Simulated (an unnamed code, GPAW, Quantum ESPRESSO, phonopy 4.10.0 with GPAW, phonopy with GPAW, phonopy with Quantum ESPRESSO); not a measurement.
# KBeCl3 (Pm-3m): zone-centre modes from displaced atoms, part 2 of 2

Wanted: relaxed cell and Γ modes of KBeCl3 (Pm-3m), from more than one program.

Quantum ESPRESSO 7.5; DFT PBE, plane waves, GBRV ultrasoft pseudopotentials (first level; the others are named where they enter).

So far. Step 5 (Force constants by phonopy, Quantum ESPRESSO PBE (own …): The lowest optical mode at Γ is imaginary, 347i cm⁻¹. Step 6 (The level's own cell, GPAW PBE): Little changed from the start: no atom moved by 0.005 Å and no cell edge by 0.1 %.

The structure was built from a prototype and need not be the compound's stable phase.

## 7. Displaced cells, GPAW PBE (own cell)

Level of this step: DFT PBE, scalar-relativistic, plane waves, GPAW PAW setups (GPAW).

Contents of forces.py:

```python
import os
import numpy as np
from ase.io import read, write
from gpaw import GPAW, PW, FermiDirac
from glob import glob
from ase.parallel import parprint, world

def calculator(label):
    return GPAW(mode=PW(650), xc='PBE', kpts={'size': (4, 4, 4), 'gamma': True}, occupations=FermiDirac(0.01),
                convergence={'forces': 1e-4, 'density': 1e-7}, maxiter=200, txt=label + '.txt')

forces = []
for name in sorted(glob('POSCAR-*')):
    atoms = read(name, format='vasp')
    atoms.calc = calculator(name.replace('POSCAR', 'disp'))
    forces.append(atoms.get_forces())
    parprint(name, 'energy', round(atoms.get_potential_energy(), 6), 'eV  largest force', round(float(abs(forces[-1]).max()), 5), 'eV/A', flush=True)
if world.rank == 0:
    np.save('forces.npy', np.array(forces))
```

Contents of POSCAR:

```
K  Be Cl
 1.0000000000000000
     4.6869345999999981    0.0000000000000000    0.0000000000000000
     0.0000000000000000    4.6869345999999981    0.0000000000000000
     0.0000000000000000    0.0000000000000000    4.6869345999999981
 K   Be  Cl 
   1   1   3
Direct
  0.0000000000000000  0.0000000000000000  0.0000000000000000
  0.5000000000000000  0.5000000000000000  0.5000000000000000
  0.5000000000000000  0.5000000000000000  0.0000000000000000
  0.5000000000000000  0.0000000000000000  0.5000000000000000
  0.0000000000000000  0.5000000000000000  0.5000000000000000
```

Contents of displace.py:

```python
import phonopy
from phonopy.interface.calculator import read_crystal_structure, write_supercells_with_displacements

cell, info = read_crystal_structure('POSCAR', interface_mode='vasp')
ph = phonopy.Phonopy(cell, supercell_matrix=[1, 1, 1], primitive_matrix='P')
ph.generate_displacements(distance=0.02)
write_supercells_with_displacements('vasp', ph.supercell, ph.supercells_with_displacements)
ph.save('phonopy_disp.yaml')
print(len(ph.supercells_with_displacements), 'displaced supercells of', len(ph.supercell), 'atoms')
```

On the command line:

```
$ python displace.py
$ mpirun -n 4 gpaw python forces.py
```

Output:

```text
POSCAR-001 energy -17.151586 eV  largest force 0.02549 eV/A
POSCAR-002 energy -17.152512 eV  largest force 0.06706 eV/A
POSCAR-003 energy -17.151494 eV  largest force 0.04502 eV/A
```

Numbers from this step:

```
net force left over, by displaced cell : 0, 0, 1.00e-5 eV/Å
```

The largest force components lie between 0.025 and 0.067 eV/Å. The forces are taken at 650 eV, well under the cutoff of the relaxation, so they carry a larger basis error.

## 8. Force constants by phonopy, GPAW PBE (own cell)

Contents of phonons.py:

```python
import numpy as np
import phonopy

ph = phonopy.load('phonopy_disp.yaml', produce_fc=False, is_nac=False)
f = np.load('forces.npy')
ph.forces = f - f.mean(axis=1, keepdims=True)
ph.produce_force_constants()
ph.symmetrize_force_constants()
ph.run_qpoints([[0, 0, 0]])
print('THz', np.round(ph.qpoints.frequencies[0], 3))
ph.set_irreps([0, 0, 0], degeneracy_tolerance=0.05)
ph.show_irreps()
```

On the command line:

```
$ python phonons.py
```

Output:

```text
THz [-10.403 -10.403 -10.403  -0.     -0.      0.      3.227   3.227   3.227
   3.682   3.682   3.682   6.384   6.384   6.384]

-------------------------------
  Irreducible representations
-------------------------------
q-point: [0. 0. 0.]
Point group: m-3m
Point group at q-point: m-3m

Original rotation matrices:

     1         2         3         4         5         6
 --------  --------  --------  --------  --------  --------
  1  0  0  -1  0  0   0 -1  0   0  1  0  -1  0  0   1  0  0
  0  1  0   0 -1  0   1  0  0  -1  0  0   0 -1  0   0  1  0
  0  0  1   0  0 -1   0  0  1   0  0 -1   0  0  1   0  0 -1

     7         8         9        10        11        12
 --------  --------  --------  --------  --------  --------
  0  1  0   0 -1  0   1  0  0  -1  0  0   0 -1  0   0  1  0
 -1  0  0   1  0  0   0 -1  0   0  1  0  -1  0  0   1  0  0
  0  0  1   0  0 -1   0  0 -1   0  0  1   0  0 -1   0  0  1

    13        14        15        16        17        18
 --------  --------  --------  --------  --------  --------
 -1  0  0   1  0  0   0  1  0   0 -1  0   0  0  1   0  0 -1
  0  1  0   0 -1  0   1  0  0  -1  0  0   1  0  0  -1  0  0
  0  0 -1   0  0  1   0  0 -1   0  0  1   0  1  0   0 -1  0

    19        20        21        22        23        24
 --------  --------  --------  --------  --------  --------
  0  0  1   0  0 -1   0  0  1   0  0 -1   0  0  1   0  0 -1
  0 -1  0   0  1  0  -1  0  0   1  0  0   0  1  0   0 -1  0
  1  0  0  -1  0  0   0 -1  0   0  1  0  -1  0  0   1  0  0

    25        26        27        28        29        30
 --------  --------  --------  --------  --------  --------
  0  0 -1   0  0  1   0  0 -1   0  0  1   0  0 -1   0  0  1
  1  0  0  -1  0  0   0 -1  0   0  1  0  -1  0  0   1  0  0
  0 -1  0   0  1  0  -1  0  0   1  0  0   0  1  0   0 -1  0

    31        32        33        34        35        36
 --------  --------  --------  --------  --------  --------
  0  0 -1   0  0  1   0  1  0   0 -1  0   1  0  0  -1  0  0
[...]
37        38        39        40        41        42
 --------  --------  --------  --------  --------  --------
[...]
43        44        45        46        47        48
 --------  --------  --------  --------  --------  --------
[...]
Transformation matrix:

 1.000  0.000  0.000
 0.000  1.000  0.000
 0.000  0.000  1.000

Rotation matrices after transformation matrix:

     E         i        C4        S4       C4^2       sgh
 --------  --------  --------  --------  --------  --------
[...]
C4        S4       C4^2       sgh       C2        sgd
 --------  --------  --------  --------  --------  --------
[...]
C4^2       sgh       C2        sgd       C3        S6
 --------  --------  --------  --------  --------  --------
[...]
C2        sgd       C3        S6        C4        S4
 --------  --------  --------  --------  --------  --------
[...]
C3        S6        C2        sgd       C3        S6
 --------  --------  --------  --------  --------  --------
[...]
C4        S4        C3        S6        C4        S4
 --------  --------  --------  --------  --------  --------
[...]
0  1  0   0 -1  0   0  0  1   0  0 -1   0  0  1   0  0 -1
  1  0  0  -1  0  0   1  0  0  -1  0  0   0 -1  0   0  1  0

    C3        S6        C2        sgd       C3        S6
 --------  --------  --------  --------  --------  --------
  0 -1  0   0  1  0  -1  0  0   1  0  0   0 -1  0   0  1  0
  0  0  1   0  0 -1   0  0  1   0  0 -1   0  0 -1   0  0  1
 -1  0  0   1  0  0   0  1  0   0 -1  0   1  0  0  -1  0  0

    C2        sgd       C3        S6        C4        S4
 --------  --------  --------  --------  --------  --------
 -1  0  0   1  0  0   0  1  0   0 -1  0   1  0  0  -1  0  0
  0  0 -1   0  0  1   0  0 -1   0  0  1   0  0 -1   0  0  1
  0 -1  0   0  1  0  -1  0  0   1  0  0   0  1  0   0 -1  0

Character table:

  1 ( -10.403): T1u
    ( 3,   0.0) ( 3, 180.0) ( 1,   0.0) ( 1, 180.0) ( 1, 180.0) ( 1,   0.0)
    ( 1,   0.0) ( 1, 180.0) ( 1, 180.0) ( 1,   0.0) ( 1, 180.0) ( 1,   0.0)
    ( 1, 180.0) ( 1,   0.0) ( 1, 180.0) ( 1,   0.0) ( 0,   0.0) ( 0,   0.0)
    ( 1, 180.0) ( 1,   0.0) ( 0,   0.0) ( 0,   0.0) ( 1,   0.0) ( 1, 180.0)
    ( 0,   0.0) ( 0,   0.0) ( 1, 180.0) ( 1,   0.0) ( 0,   0.0) ( 0,   0.0)
    ( 1,   0.0) ( 1, 180.0) ( 0,   0.0) ( 0,   0.0) ( 1,   0.0) ( 1, 180.0)
    ( 0,   0.0) ( 0,   0.0) ( 1, 180.0) ( 1,   0.0) ( 0,   0.0) ( 0,   0.0)
    ( 1, 180.0) ( 1,   0.0) ( 0,   0.0) ( 0,   0.0) ( 1,   0.0) ( 1, 180.0)

  4 (  -0.000): T1u
    ( 3,   0.0) ( 3, 180.0) ( 1,   0.0) ( 1, 180.0) ( 1, 180.0) ( 1,   0.0)
    ( 1,   0.0) ( 1, 180.0) ( 1, 180.0) ( 1,   0.0) ( 1, 180.0) ( 1,   0.0)
    ( 1, 180.0) ( 1,   0.0) ( 1, 180.0) ( 1,   0.0) ( 0,   0.0) ( 0,   0.0)
    ( 1, 180.0) ( 1,   0.0) ( 0,   0.0) ( 0,   0.0) ( 1,   0.0) ( 1, 180.0)
    ( 0,   0.0) ( 0,   0.0) ( 1, 180.0) ( 1,   0.0) ( 0,   0.0) ( 0,   0.0)
    ( 1,   0.0) ( 1, 180.0) ( 0,   0.0) ( 0,   0.0) ( 1,   0.0) ( 1, 180.0)
    ( 0,   0.0) ( 0,   0.0) ( 1, 180.0) ( 1,   0.0) ( 0,   0.0) ( 0,   0.0)
    ( 1, 180.0) ( 1,   0.0) ( 0,   0.0) ( 0,   0.0) ( 1,   0.0) ( 1, 180.0)

  7 (   3.227): T1u
[...]
10 (   3.682): T2u
[...]
13 (   6.384): T1u
    ( 3,   0.0) ( 3, 180.0) ( 1,   0.0) ( 1, 180.0) ( 1, 180.0) ( 1,   0.0)
    ( 1,   0.0) ( 1, 180.0) ( 1, 180.0) ( 1,   0.0) ( 1, 180.0) ( 1,   0.0)
    ( 1, 180.0) ( 1,   0.0) ( 1, 180.0) ( 1,   0.0) ( 0,   0.0) ( 0,   0.0)
    ( 1, 180.0) ( 1,   0.0) ( 0,   0.0) ( 0,   0.0) ( 1,   0.0) ( 1, 180.0)
    ( 0,   0.0) ( 0,   0.0) ( 1, 180.0) ( 1,   0.0) ( 0,   0.0) ( 0,   0.0)
    ( 1,   0.0) ( 1, 180.0) ( 0,   0.0) ( 0,   0.0) ( 1,   0.0) ( 1, 180.0)
    ( 0,   0.0) ( 0,   0.0) ( 1, 180.0) ( 1,   0.0) ( 0,   0.0) ( 0,   0.0)
    ( 1, 180.0) ( 1,   0.0) ( 0,   0.0) ( 0,   0.0) ( 1,   0.0) ( 1, 180.0)
```

Worked out from the results:

| Quantity | Value |
| --- | --- |
| highest optical zone-centre mode (no LO-TO term) | 213.0 cm⁻¹ |
| lowest optical zone-centre mode | -347 cm⁻¹ |

No LO-TO term; unit eigenvectors of the mass-weighted matrix. Modes at Γ, with each element's share of the kinetic energy (negative means imaginary):

```
mode  frequency (cm⁻¹)  symmetry  K %  Be %  Cl %
   1            -347.0       T1u    0    86    14
   2            -347.0       T1u    0    86    14
   3            -347.0       T1u    0    86    14
   4               0.0       T1u   25     6    69
   5               0.0       T1u   25     6    69
   6               0.0       T1u   25     6    69
   7             107.6       T1u   74     3    23
   8             107.6       T1u   74     3    23
   9             107.6       T1u   74     3    23
  10             122.8       T2u    0     0   100
  11             122.8       T2u    0     0   100
  12             122.8       T2u    0     0   100
  13             213.0       T1u    1     5    94
  14             213.0       T1u    1     5    94
  15             213.0       T1u    1     5    94
```

The highest optical mode goes from 213.9 cm⁻¹ in the first level to 213.0 cm⁻¹, in a cell 0.3 % larger.

## 9. The two compared: Quantum ESPRESSO PBE GBRV ultrasoft 45 (own cell) and GPAW PBE 650 (own cell)

Modes are matched by rank at each shared wavevector, so modes of unlike symmetry can be paired where their order differs.

Worked out from the results:

```
root-mean-square difference : 0.84 cm⁻¹
largest difference          : 0.98 cm⁻¹
```

Mode numbers are those of the first run; the acoustic modes at Γ are left out. Frequencies side by side, by row:

```csv
q (reciprocal lattice),mode,Quantum ESPRESSO PBE GBRV ultrasoft 45 (own cell) (cm⁻¹),GPAW PBE 650 (own cell) (cm⁻¹)
0 0 0,1,-347.3,-347
0 0 0,2,-347.3,-347
0 0 0,3,-347.3,-347
0 0 0,7,108.6,107.6
0 0 0,8,108.6,107.6
0 0 0,9,108.6,107.6
0 0 0,10,123.8,122.8
0 0 0,11,123.8,122.8
0 0 0,12,123.8,122.8
0 0 0,13,213.9,213
0 0 0,14,213.9,213
0 0 0,15,213.9,213
```

The largest difference on the solved modes is 0.98 cm⁻¹, 0.28 % of the first level's largest frequency in size.

## 10. The ladder

Results are set side by side.

Optical modes at the zone centre, no LO-TO term. Levels:

```
                                            level  volume (Å³/atom)  highest (cm⁻¹)  median (cm⁻¹)  lowest optical (cm⁻¹)  imaginary modes
Quantum ESPRESSO PBE GBRV ultrasoft 45 (own cell)             20.53           213.9          116.2                 -347.3                3
                          GPAW PBE 650 (own cell)             20.59             213          115.2                   -347                3
```

The highest mode spans 213.0 to 213.9 cm⁻¹ over the rows.

## 11. What came out

```yaml
space_group_after_relaxation: Pm-3m
highest_and_lowest_optical_mode_quantum_espresso_pbe_gbrv_ultrasoft_45_own_cell: 214 and -347 cm⁻¹
highest_and_lowest_optical_mode_gpaw_pbe_650_own_cell: 213 and -347 cm⁻¹
highest_optical_zone_centre_mode_no_lo_to_term_first_level: 213.9 cm⁻¹
```

With Quantum ESPRESSO PBE the optical modes of KBeCl3 at the zone centre run from 347i to 214 cm⁻¹, so the structure is a saddle point at this level. Without the LO-TO term the highest polar mode is the transverse one. Each in its own relaxed cell, GPAW PBE 650 misses Quantum ESPRESSO PBE GBRV ultrasoft 45 by 0.24 % of its largest frequency in size (root mean square). Imaginary modes count as negative numbers here; near zero a small change of the force constants moves a frequency far, so these shares overstate differences in soft modes and another measure could rank the levels otherwise. Where modes are paired by rank, a crossing of modes can hide larger changes than these shares show. Every level has imaginary modes at the zone centre, so this structure is a saddle point. No LO-TO term was added to the displaced-cell results, so polar modes near Γ lack their splitting. These are harmonic frequencies at zero temperature: anharmonic shifts and linewidths and thermal expansion are left out. The structure is a hypothetical one, built on a prototype.

[Host names and launcher messages were left out of these logs when they were recorded.]

[Logs are printed without paths, hosts, clocks, repeated set-up lines and the standing remarks that a program may print on its own settings, such as how far it seeks lower states.]

[Hosts, paths, dates, database ids (printed as entryN), source tags and the programs' standing remarks are cut or masked in the printed files.]
